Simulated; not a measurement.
# TiS2 monolayer (1T) under uniaxial strain along a, the zigzag direction, with the width clamped

Aim: how do the optical modes of TiS2 monolayer (1T) shift and split under this strain?

Calculated with an electronic-structure code; DFT LDA, scalar-relativistic, plane waves, PAW; PAW set soft_1.

### 1. Starting point

The cell holds 3 atoms: 1 Ti and 2 S. Cell: a = 3.370 Å, b = 3.370 Å, c = 29.504 Å, α = 90.0°, β = 90.0°, γ = 120.0°. Vacuum lies along c. The height across the vacuum is the one that the program set for its solve, not the one typed.

### 2. Relaxation

Harmonic phonons are second derivatives at a point where the forces vanish, and they are wanted at zero stress, so atoms and cell are relaxed first. The program lengthens the typed cell of 20.0 Å along the normal to 29.5 Å, as its cut-off of the electrostatics needs, and moves no atom.

The input, input.yaml:

```yaml
crystal:
  lattice:
    - [3.37, 0.0, 0.0]
    - [-1.685, 2.91851, 0.0]
    - [0.0, 0.0, 20.0]
  atoms:
    - { symbol: Ti, position: [0.0, 0.0, 0.5] }
    - { symbol: S, position: [0.333333, 0.666667, 0.5713] }
    - { symbol: S, position: [0.666667, 0.333333, 0.4287] }
  periodic: [true, true, false]
kpoints:
  mp_grid: { grid: [15, 15, 1] }
hamiltonian:
  xc: lda
  pseudopotentials: { kind: paw, paw: { folder: soft_1 }, xc_functional: pbe }
scf:
  occupations: { method: gaussian, width: 0.1 }
output:
  forces: true
  stress: true
  eigenvalues: true
  write_density: true
  write_potential: true
  elf: true
  volumetric_format: npy
relax:
  adjacent_minimum: "off"
  f_tol: 0.005
  max_steps: 80
  cell: { stress_2d_tol: 0.02 }
```

On the command line:

```
dft run input.yaml --threads 4 --pin off --max-ram 16384MiB --backend cpu --events-out ev --progress --plain --runs-dir out
```

Numbers of over 12 decimals in the logs are rounded to 6 here.

The log of the run:

```text
Warning: crystal.periodic: the lattice vector that does not repeat stood 0.000° off the slab's normal, 20.000 Å along it as the deck builds it. The run solves the slab on a vector along the normal, 29.504 Å long, with every atom where it was (on the deck's vector they left 17.15 Å outside them, and the widest stretch free of ions among them is 1.43 Å). A fractional position that the run reports is one of the run's ce [...]
Warning: the atoms were moved onto the symmetric positions of the space group found under crystal.symmetry.tolerance 1.0e-5 (fractional; no operation is sought that the atoms, as they stand in a round, miss by more than twice it, and no atom is moved by as much as it), and the run uses the moved positions. Before a round's move an operation carried an atom to 3.37e-6 Å from where it should land, the largest such dist [...]
crystal.periodic: the lattice vector that does not repeat stood 0.000° off the slab's normal, 20.000 Å along it as the deck builds it. The run solves the slab on a vector along the normal, 29.504 Å long, with every atom where it was (on the deck's vector they left 17.15 Å outside them, and the widest stretch free of ions among them is 1.43 Å). A fractional position that the run reports is one of the run's cell, which [...]
Engine: dft, aarch64-unknown-linux-gnu
Pseudopotentials: kind: paw
Pseudopotential: Ti, paw, valence charge 12, recommended cutoff 420 eV (normal), soft_1/Ti.paw
Pseudopotential: S, paw, valence charge 6, recommended cutoff 420 eV (normal), soft_1/S.paw
Functional definition: SPW92
  exchange = slater_x
  correlation = pw_c
Crystal: 3 atoms, lattice volume = 290.183 Å³
Basis set: ecut = 420 eV, 5727 PW (Γ)
Bands: 16, of which v1, the nominal top of the filled ones, is band 12 counted from 1 (11 counted from 0)
Symmetry: 12 space group operations
Space group: P-3m1 (ITA 164), of the structure as read, at distance tolerance 6.6e-5 Å
k-points: 27 of 225
Non-local potential: Ti, projectors of the file, l = 0: 3, l = 1: 2, l = 2: 3, l = 3: 1
Non-local potential: S, projectors of the file, l = 0: 2, l = 1: 2, l = 2: 1
PAW form: soft (Blöchl's): semilocal exchange-correlation on the pseudo side does not see the compensation charge
PAW frozen core: Ti, regenerated for the run's functional, and the local potential with it (the file was generated under x = pbe(κ = 0.804, μ = 0.219515), c = pbe(β = 0.066725))
PAW frozen core: S, regenerated for the run's functional, and the local potential with it (the file was generated under x = pbe(κ = 0.804, μ = 0.219515), c = pbe(β = 0.066725))
PAW one-centre angular grid: Ti, 590 points (default); XC on 64 Gauss nodes
PAW one-centre angular grid: S, 110 points (default); XC on 64 Gauss nodes
Initial density: superposition of atomic densities (neutral atoms: chi_scale 0, normalization atom)
Initial wavefunctions: pseudopotential atomic-orbital guess
Functional: x = slater, c = lda
SCF iter   1: F=—  HF=-4194.229451 eV  |F-HF|=—  |Δ(HF+E_count)|=         —  Δρ=3.04e-2  dr2=3.40e0  ethr=3.10e-3  ⟨swp⟩=16.3  Hψ=4518  notcnv=0
preconditioner: auto → none  [insulator: Δε(μ)=0.737 eV  Ē_g=7.754 eV  σ=0.100 eV  W_gap=1.00  n_scr=16 (ndim 8)  ℏωp=8.7 eV  f_vac=0.762  D(μ)=0.00/eV (n_scr^D=0)  ε∞_Penn≈2.3]
SCF iter   2: F=—  HF=-4194.423650 eV  |F-HF|=—  |Δ(HF+E_count)|=   1.94e-1  Δρ=4.97e-2  dr2=1.30e1  ethr=3.10e-3  ⟨swp⟩=5.1  Hψ=1539  notcnv=0  recentre
preconditioner: auto → LDOS  [metal: Δε(μ)=0.028 eV  Ē_g=6.052 eV  σ=0.100 eV  W_gap=0.16  n_scr=16 (ndim 8)  ℏωp=8.7 eV  f_vac=0.768  D(μ)=2.52/eV (n_scr^D=10)  β→1.0]
SCF iter   3: F=—  HF=-4193.503910 eV  |F-HF|=—  |Δ(HF+E_count)|=   9.20e-1  Δρ=1.60e-2  dr2=9.36e-1  ethr=3.10e-3  ⟨swp⟩=4.7  Hψ=1365  notcnv=0
SCF iter   4: F=—  HF=-4193.288859 eV  |F-HF|=—  |Δ(HF+E_count)|=   2.15e-1  Δρ=2.46e-3  dr2=1.79e-2  ethr=3.10e-3  ⟨swp⟩=3.2  Hψ=940  notcnv=0
SCF iter   5: F=—  HF=-4193.287918 eV  |F-HF|=—  |Δ(HF+E_count)|=   9.41e-4  Δρ=6.47e-4  dr2=8.08e-4  ethr=7.44e-5  ⟨swp⟩=3.3  Hψ=1041  notcnv=0
SCF iter   6: F=—  HF=-4193.287755 eV  |F-HF|=—  |Δ(HF+E_count)|=   1.63e-4  Δρ=1.74e-4  dr2=4.92e-5  ethr=3.37e-6  ⟨swp⟩=3.7  Hψ=1050  notcnv=0
SCF iter   7: F=—  HF=-4193.287693 eV  |F-HF|=—  |Δ(HF+E_count)|=   6.17e-5  Δρ=2.02e-5  dr2=1.94e-6  ethr=2.05e-7  ⟨swp⟩=2.3  Hψ=776  notcnv=0
SCF iter   8: F=—  HF=-4193.287693 eV  |F-HF|=—  |Δ(HF+E_count)|=   1.24e-7  Δρ=8.02e-6  dr2=1.64e-7  ethr=8.06e-9  ⟨swp⟩=3.4  Hψ=877  notcnv=0
iter 9 did not close the SCF: its close was put off until two iterations running show no level that it waits for move by more than its bar (scf_convergence_deferred on its scf_iter line)
SCF iter   9: F=-4193.287693 eV  HF=-4193.287693 eV  |F-HF|=4.91e-11  |Δ(HF+E_count)|=   1.27e-8  Δρ=4.56e-7  dr2=4.63e-10  ethr=4.17e-10  ⟨swp⟩=18.9  Hψ=4906  notcnv=0
SCF iter  10: F=-4193.287693 eV  HF=-4193.287693 eV  |F-HF|=1.82e-12  |Δ(HF+E_count)|=  1.98e-10  Δρ=9.28e-8  dr2=2.75e-11  ethr=1.93e-12  ⟨swp⟩=7.7  Hψ=2841  notcnv=0
SCF 1 converged in 10 iterations: F = -4193.287693 eV  dr2 = 2.75e-11
  greatest PAW one-centre occupation: 0.998 electrons in one spin orbital (limit 2), on the Ti atom at site 0 (counted from 0), in its partial waves of l = 0
relax step   1: F+E_penalty+E_count = -4193.28769292 eV  Δ(F+E_penalty+E_count) = +0.000e0 eV  max|allowed force component| = 4.060e-1 eV/Å  Δτ_max = 0.0000 Å  P = -2.357 N/m  Ω = 290.183 Å³  fix = [c, alpha, beta]  reactions: c -0.000 N/m  (10 SCF iters, dr2 threshold 1.00e-7 eV, accepted)
Crystal: 3 atoms, lattice volume = 284.837 Å³
Basis set: ecut = 420 eV, 5643 PW (Γ)
Initial density: handed on by an earlier stage of this run
Initial wavefunctions: those handed on with the density
iter 1 solved again at ethr=1.07e-4 eV; its pass at ethr=3.10e-3 eV (dr2=2.56e-2 eV) is discarded
SCF iter   1: F=—  HF=-4193.316436 eV  |F-HF|=—  |Δ(HF+E_count)|=         —  Δρ=1.71e-3  dr2=2.82e-2  ethr=1.07e-4  ⟨swp⟩=2.0  Hψ=4349  notcnv=0
preconditioner: auto → LDOS  [insulator: Δε(μ)=0.179 eV  Ē_g=7.067 eV  σ=0.100 eV  W_gap=0.70  n_scr=16 (ndim 8)  ℏωp=8.8 eV  f_vac=0.771  D(μ)=0.42/eV (n_scr^D=4)  ε∞_Penn≈2.6  β→1.0]
SCF iter   2: F=—  HF=-4193.333097 eV  |F-HF|=—  |Δ(HF+E_count)|=   1.67e-2  Δρ=4.30e-3  dr2=1.55e-1  ethr=1.07e-4  ⟨swp⟩=3.6  Hψ=1000  notcnv=0  recentre
SCF iter   3: F=—  HF=-4193.312370 eV  |F-HF|=—  |Δ(HF+E_count)|=   2.07e-2  Δρ=4.63e-4  dr2=1.50e-3  ethr=1.07e-4  ⟨swp⟩=3.1  Hψ=906  notcnv=0
SCF iter   4: F=—  HF=-4193.312453 eV  |F-HF|=—  |Δ(HF+E_count)|=   8.30e-5  Δρ=1.12e-4  dr2=3.09e-5  ethr=6.25e-6  ⟨swp⟩=2.8  Hψ=941  notcnv=0
SCF iter   5: F=—  HF=-4193.312362 eV  |F-HF|=—  |Δ(HF+E_count)|=   9.13e-5  Δρ=5.04e-5  dr2=6.11e-6  ethr=1.29e-7  ⟨swp⟩=2.8  Hψ=773  notcnv=0
SCF iter   6: F=—  HF=-4193.312362 eV  |F-HF|=—  |Δ(HF+E_count)|=   4.57e-7  Δρ=8.25e-6  dr2=7.75e-7  ethr=2.54e-8  ⟨swp⟩=3.5  Hψ=889  notcnv=0
SCF iter   7: F=-4193.312362 eV  HF=-4193.312362 eV  |F-HF|=1.09e-7  |Δ(HF+E_count)|=   8.76e-8  Δρ=4.52e-6  dr2=1.19e-7  ethr=1.25e-9  ⟨swp⟩=19.3  Hψ=4953  notcnv=0
SCF 2 converged in 7 iterations: F = -4193.312362 eV  dr2 = 1.19e-7
relax step   2: F+E_penalty+E_count = -4193.31236205 eV  Δ(F+E_penalty+E_count) = -2.467e-2 eV  max|allowed force component| = 7.816e-4 eV/Å  Δτ_max = 0.0190 Å  P = -0.533 N/m  Ω = 284.837 Å³  energy of the carried Pulay correction = +2.669e-4 eV  fix = [c, alpha, beta]  reactions: c -0.000 N/m  (7 SCF iters, dr2 threshold 3.00e-7 eV, accepted)
Crystal: 3 atoms, lattice volume = 281.466 Å³
Basis set: ecut = 420 eV, 5583 PW (Γ)
iter 1 solved again at ethr=5.72e-6 eV; its pass at ethr=3.10e-3 eV (dr2=1.37e-3 eV) is discarded
SCF iter   1: F=—  HF=-4193.314591 eV  |F-HF|=—  |Δ(HF+E_count)|=         —  Δρ=4.24e-4  dr2=1.58e-3  ethr=5.72e-6  ⟨swp⟩=3.3  Hψ=4508  notcnv=0
preconditioner: auto → LDOS  [insulator: Δε(μ)=0.125 eV  Ē_g=7.142 eV  σ=0.100 eV  W_gap=0.58  n_scr=16 (ndim 8)  ℏωp=8.9 eV  f_vac=0.771  D(μ)=0.53/eV (n_scr^D=4)  ε∞_Penn≈2.5  β→1.0]
SCF iter   2: F=—  HF=-4193.315073 eV  |F-HF|=—  |Δ(HF+E_count)|=   4.83e-4  Δρ=7.04e-4  dr2=5.26e-3  ethr=5.72e-6  ⟨swp⟩=3.7  Hψ=841  notcnv=0  recentre
SCF iter   3: F=—  HF=-4193.314338 eV  |F-HF|=—  |Δ(HF+E_count)|=   7.35e-4  Δρ=1.78e-4  dr2=2.31e-4  ethr=5.72e-6  ⟨swp⟩=3.1  Hψ=741  notcnv=0
SCF iter   4: F=—  HF=-4193.314222 eV  |F-HF|=—  |Δ(HF+E_count)|=   1.16e-4  Δρ=4.98e-5  dr2=7.94e-6  ethr=9.61e-7  ⟨swp⟩=2.6  Hψ=675  notcnv=0
iter 5 did not close the SCF: its close was put off until two iterations running show no level that it waits for move by more than its bar (scf_convergence_deferred on its scf_iter line)
SCF iter   5: F=-4193.314221 eV  HF=-4193.314221 eV  |F-HF|=3.46e-8  |Δ(HF+E_count)|=   1.56e-6  Δρ=1.13e-5  dr2=2.18e-7  ethr=1.25e-9  ⟨swp⟩=18.7  Hψ=5626  notcnv=0
SCF iter   6: F=-4193.314221 eV  HF=-4193.314221 eV  |F-HF|=4.82e-8  |Δ(HF+E_count)|=   4.64e-8  Δρ=5.06e-6  dr2=6.69e-8  ethr=9.08e-10  ⟨swp⟩=12.0  Hψ=4102  notcnv=0
SCF 3 converged in 6 iterations: F = -4193.314221 eV  dr2 = 6.69e-8
relax step   3: F+E_penalty+E_count = -4193.31422064 eV  Δ(F+E_penalty+E_count) = -1.859e-3 eV  max|allowed force component| = 3.577e-3 eV/Å  Δτ_max = 0.0088 Å  P = +0.048 N/m  Ω = 281.466 Å³  energy of the carried Pulay correction = +4.378e-4 eV  fix = [c, alpha, beta]  reactions: c +0.000 N/m  (6 SCF iters, dr2 threshold 3.00e-7 eV, accepted)
[...]
relax step   4: F+E_penalty+E_count = -4193.31422518 eV  Δ(F+E_penalty+E_count) = -4.543e-6 eV  max|allowed force component| = 1.418e-4 eV/Å  Δτ_max = 0.0011 Å  P = +0.001 N/m  Ω = 281.790 Å³  energy of the carried Pulay correction = +4.212e-4 eV  fix = [c, alpha, beta]  reactions: c +0.000 N/m  (5 SCF iters, dr2 threshold 3.55e-9 eV, accepted)
Initial wavefunctions: pseudopotential atomic-orbital guess (no wavefunctions were taken with the density)
iter 1 solved again at ethr=1.80e-7 eV; its pass at ethr=3.10e-3 eV (dr2=4.33e-5 eV) is discarded
SCF iter   1: F=—  HF=-4193.313904 eV  |F-HF|=—  |Δ(HF+E_count)|=         —  Δρ=1.75e-5  dr2=9.62e-8  ethr=1.80e-7  ⟨swp⟩=6.4  Hψ=6401  notcnv=0
preconditioner: auto → LDOS  [insulator: Δε(μ)=0.133 eV  Ē_g=7.144 eV  σ=0.100 eV  W_gap=0.60  n_scr=16 (ndim 8)  ℏωp=8.8 eV  f_vac=0.771  D(μ)=0.51/eV (n_scr^D=4)  ε∞_Penn≈2.5  β→1.0]
SCF iter   2: F=—  HF=-4193.313814 eV  |F-HF|=—  |Δ(HF+E_count)|=   9.04e-5  Δρ=3.25e-6  dr2=4.27e-8  ethr=4.01e-10  ⟨swp⟩=4.3  Hψ=1193  notcnv=0
SCF iter   3: F=—  HF=-4193.313814 eV  |F-HF|=—  |Δ(HF+E_count)|=   6.23e-9  Δρ=2.55e-6  dr2=2.34e-8  ethr=1.78e-10  ⟨swp⟩=3.6  Hψ=1045  notcnv=0
SCF iter   4: F=—  HF=-4193.313814 eV  |F-HF|=—  |Δ(HF+E_count)|=   5.24e-9  Δρ=9.14e-7  dr2=3.91e-9  ethr=9.76e-11  ⟨swp⟩=2.9  Hψ=698  notcnv=0
SCF iter   5: F=—  HF=-4193.313814 eV  |F-HF|=—  |Δ(HF+E_count)|=   1.22e-9  Δρ=2.20e-7  dr2=1.96e-10  ethr=1.63e-11  ⟨swp⟩=3.6  Hψ=953  notcnv=0
SCF iter   6: F=—  HF=-4193.313814 eV  |F-HF|=—  |Δ(HF+E_count)|=  7.09e-11  Δρ=4.43e-8  dr2=6.86e-12  ethr=1.00e-12  ⟨swp⟩=3.7  Hψ=912  notcnv=0
SCF iter   7: F=-4193.313814 eV  HF=-4193.313814 eV  |F-HF|=1.73e-11  |Δ(HF+E_count)|=  1.46e-11  Δρ=5.48e-9  dr2=1.14e-13  ethr=1.00e-12  ⟨swp⟩=13.1  Hψ=3112  notcnv=0
SCF 5 converged in 7 iterations: F = -4193.313814 eV  dr2 = 1.14e-13
relax step   5: F+E_penalty+E_count = -4193.31381371 eV  Δ(F+E_penalty+E_count) = +4.115e-4 eV  max|allowed force component| = 8.914e-5 eV/Å  Δτ_max = 0.0000 Å  P = +0.000 N/m  Ω = 281.790 Å³  fix = [c, alpha, beta]  reactions: c +0.000 N/m  stress off target by 3.15e-4 N/m on what of the cell is left free  SCF on the basis re-selected at this cell (its energy is not comparable with the rows above)  (7 SCF iters)
basis re-selected at this cell: Δ(F+E_penalty+E_count) = +4.115e-4 eV, ΔP = -0.000 N/m vs the last step (what re-selecting the basis moved, of the pressure what is left beyond the Pulay correction that the steps carried, after the strain that the cell walked since its last selection, with what the two solves' SCF thresholds leave and, on support functions, any second-order correction that the steps lacked; it is no m [...]
WARN: The output density's exchange-correlation potential varies sharply where the density is thin. Do not read a vacuum level from v_tot or v_xc, or from such a field of the output density. On a cell that repeats whose density bears no net charge and no dipole along the vacuum's axis use v_es (v_loc + v_h of the components); under efield.dipole_correction with no amplitude use v_es + v_field, which holds any externa [...]
SCF converged after 7 iterations
Free energy (F): -4193.313814 eV
Harris-Foulkes:  -4193.313814 eV  (|F-HF|=1.73e-11)
Internal energy: -4193.311259 eV  (E = F + TS)
E sigma→0 (E₀):  -4193.312536 eV
Entropy (-TS):   -0.002555 eV (-0.852 meV/atom)
Fermi energy:    -5.959725 eV
--- Per-component energies (eV) ---
  E_band       = -540.703087
  E_kinetic    = 492.975862
  E_local      = -34457.342499  (includes V_loc(G=0)·N_el)
  E_nonlocal   = 135.014586
  E_hartree    = 16897.044015
  E_xc         = -292.281270
  E_vxc        = -311.875290  (∫ρ·V_xc dr)
  E_paw        = -2146.626746  (= ΣΔE_a)
  E_vpaw       = -193.563732  (= ΣTr[D̂ρ^β])
  E_aug_tail   = -0.000077  (compensation charges beyond the density's cutoff)
  E_ewald      = 15177.272524
  E_core_change = 0.632346  (= ΣΔE_core)
  E_smearing   = -0.002555  (= −TS)
  E_closure    = 0.000000  (closes the sum)
  Σ components = -4193.313814   (vs F -4193.313814, Δ=0.00e0)
--- Forces (eV/Å), atoms counted from 1 ---
  atom   1  Ti     0.00000000     0.00000000     0.00000000
  atom   2  S      0.00000000     0.00000000    -0.00008914
  atom   3  S     -0.00000000    -0.00000000     0.00008914
  max |Σ_I F_I| component: 1.85e-17 eV/Å
--- 2D stress c σ (N/m, compression-positive) ---
        0.000315       0.000000      -0.000000
        0.000000       0.000315       0.000000
       -0.000000       0.000000       0.000000
  P = ½ c Tr σ = 0.0003 N/m
--- Band table (eV; the first three rows and the last of 27) ---
  k-point 0: bands = [... 8 lower, -8.6705, -7.4644, -5.6743, -5.6743, -5.4228, -5.4228, -4.8465, -1.9609]
  k-point 1: bands = [... 8 lower, -8.6489, -7.2841, -6.2754, -6.0594, -5.2350, -5.0483, -4.7006, -2.1948]
  k-point 2: bands = [... 8 lower, -8.5941, -7.2129, -6.9970, -6.5044, -5.2687, -4.6431, -4.4290, -2.6179]
  k-point 26: bands = [... 8 lower, -10.1153, -8.6836, -8.3777, -8.3777, -4.6220, -4.1498, -4.1498, -2.4061]
--- Relaxed structure (4 steps of the walk, 4 accepted, 1 SCFs on fresh bases) ---
  F+E_penalty+E_count = -4193.31381371 eV   max|allowed force component| = 8.914e-5 eV/Å   (the final SCF, on the basis selected at the relaxed cell)
  cell:  # Å, volume = 281.7904 Å³
    - [3.320911, 0.0, 0]
    - [-1.660456, 2.875994, 0]
    - [0, 0, 29.504]
  atoms:
    - { symbol: Ti, position: [0, 0, 0.338937] }
    - { symbol: S, position: [0.333333, 0.666667, 0.386889] }
    - { symbol: S, position: [0.666667, 0.333333, 0.290985] }
```

Wall time 15 s (4 threads of Arm Neoverse V1, shared host); peak memory 0.57 GiB.

The steps of the relaxation:

```
step  energy less that of the first step (eV)  largest force component (eV/Å)  volume (Å³)
   1                                   0.0000                          0.4060       290.18
   2                                  -0.0247                          0.0008       284.84
   3                                  -0.0265                          0.0036       281.47
   4                                  -0.0265                          0.0001       281.79
  5*                                  -0.0261                          0.0001       281.79
```

Relaxation steps marked * repeat the geometry before them on a plane-wave basis chosen anew for their cell, so energy and pressure can jump there.

Forces are held to the 12 operations that the run works with; a distortion that breaks them can't arise in this run.

| cell as run | before | after | change |
| --- | --- | --- | --- |
| a (Å) | 3.370 | 3.321 | -1.5 % |
| b (Å) | 3.370 | 3.321 | -1.5 % |

The atoms that moved most (Å, along periodic axes as changes of fractional coordinates times the final cell, across vacuum about the mean position):

```
atom     dx     dy      dz  length
  S2  0.000  0.000  -0.011   0.011
  S3  0.000  0.000   0.011   0.011
```

Final coordinates:

```
Ti S
1.0
     3.32091    0.00000    0.00000
    -1.66046    2.87599    0.00000
     0.00000    0.00000   29.50400
Ti S
1 2
Direct
  0.00000 0.00000 0.33894
  0.33333 0.66667 0.38689
  0.66667 0.33333 0.29099
```

Numbers from this step:

- gap on the k-mesh: 0 eV
- area per atom: 3.184 Å²

Electrostatic potential energy in the ac plane at fractional y = 0.000, with atoms of Ti within 0.2 Å of it. With pseudopotentials it is smooth inside the atoms' cores, unlike the true potential.

Ten even steps from '0' (-18 eV) to '9' (0 eV), each cell a mean:
```
99999999999999999
99999999999999999
99999999999999999
99999999999999999
99999999999999999
99999999999999999
99999999999999999
99999999999999999
99999999999999999
99999999999999999
99999999999999999
99999999999999999
99999999999999999
99999999999999999
77777765555677777
00001256776521000
22233555555553322
99998887777888999
99999999999999999
99999999999999999
99999999999999999
99999999999999999
99999999999999999
99999999999999999
```
Columns run along a (3.3 Å; values clipped at the 3rd and 97th percentile), rows up along c (29.5 Å). Atoms in or near the plane, at fractional coordinates: Ti at (0.00, 0.34).

Valence density in the ac plane at fractional y = 0.000, with atoms of Ti within 0.2 Å of it. It is the smooth field of the valence electrons, not physical close to the nuclei.

Ten steps, logarithmic in the rise over the least value, from '_' (0.00 × 1e0 e/Å³) to '@' (7.05 × 1e0 e/Å³), each cell a mean:
```
__________________________________
__________________________________
__________________________________
__________________________________
__________________________________
__________________________________
__________________________________
__________________________________
__________________________________
__________________________________
__________________________________
__________________________________
__________________________________
____________............__________
::::::::::----========----::::::::
@@@@%%##++----------------++##%%@@
####**++==----========----==++**##
........::::::--------::::::......
__________________________________
__________________________________
__________________________________
__________________________________
__________________________________
__________________________________
```
Columns run along a (3.3 Å), rows up along c (29.5 Å). Atoms in or near the plane, at fractional coordinates: Ti at (0.00, 0.34).

(Continued in part 2 of 3.)

[Logs are printed without paths, hosts, clocks, repeated set-up lines and the standing remarks that a program may print on its own settings, such as how far it seeks lower states.]

[Hosts, paths, dates, database ids (printed as entryN), source tags and the programs' standing remarks are cut or masked in the printed files.]
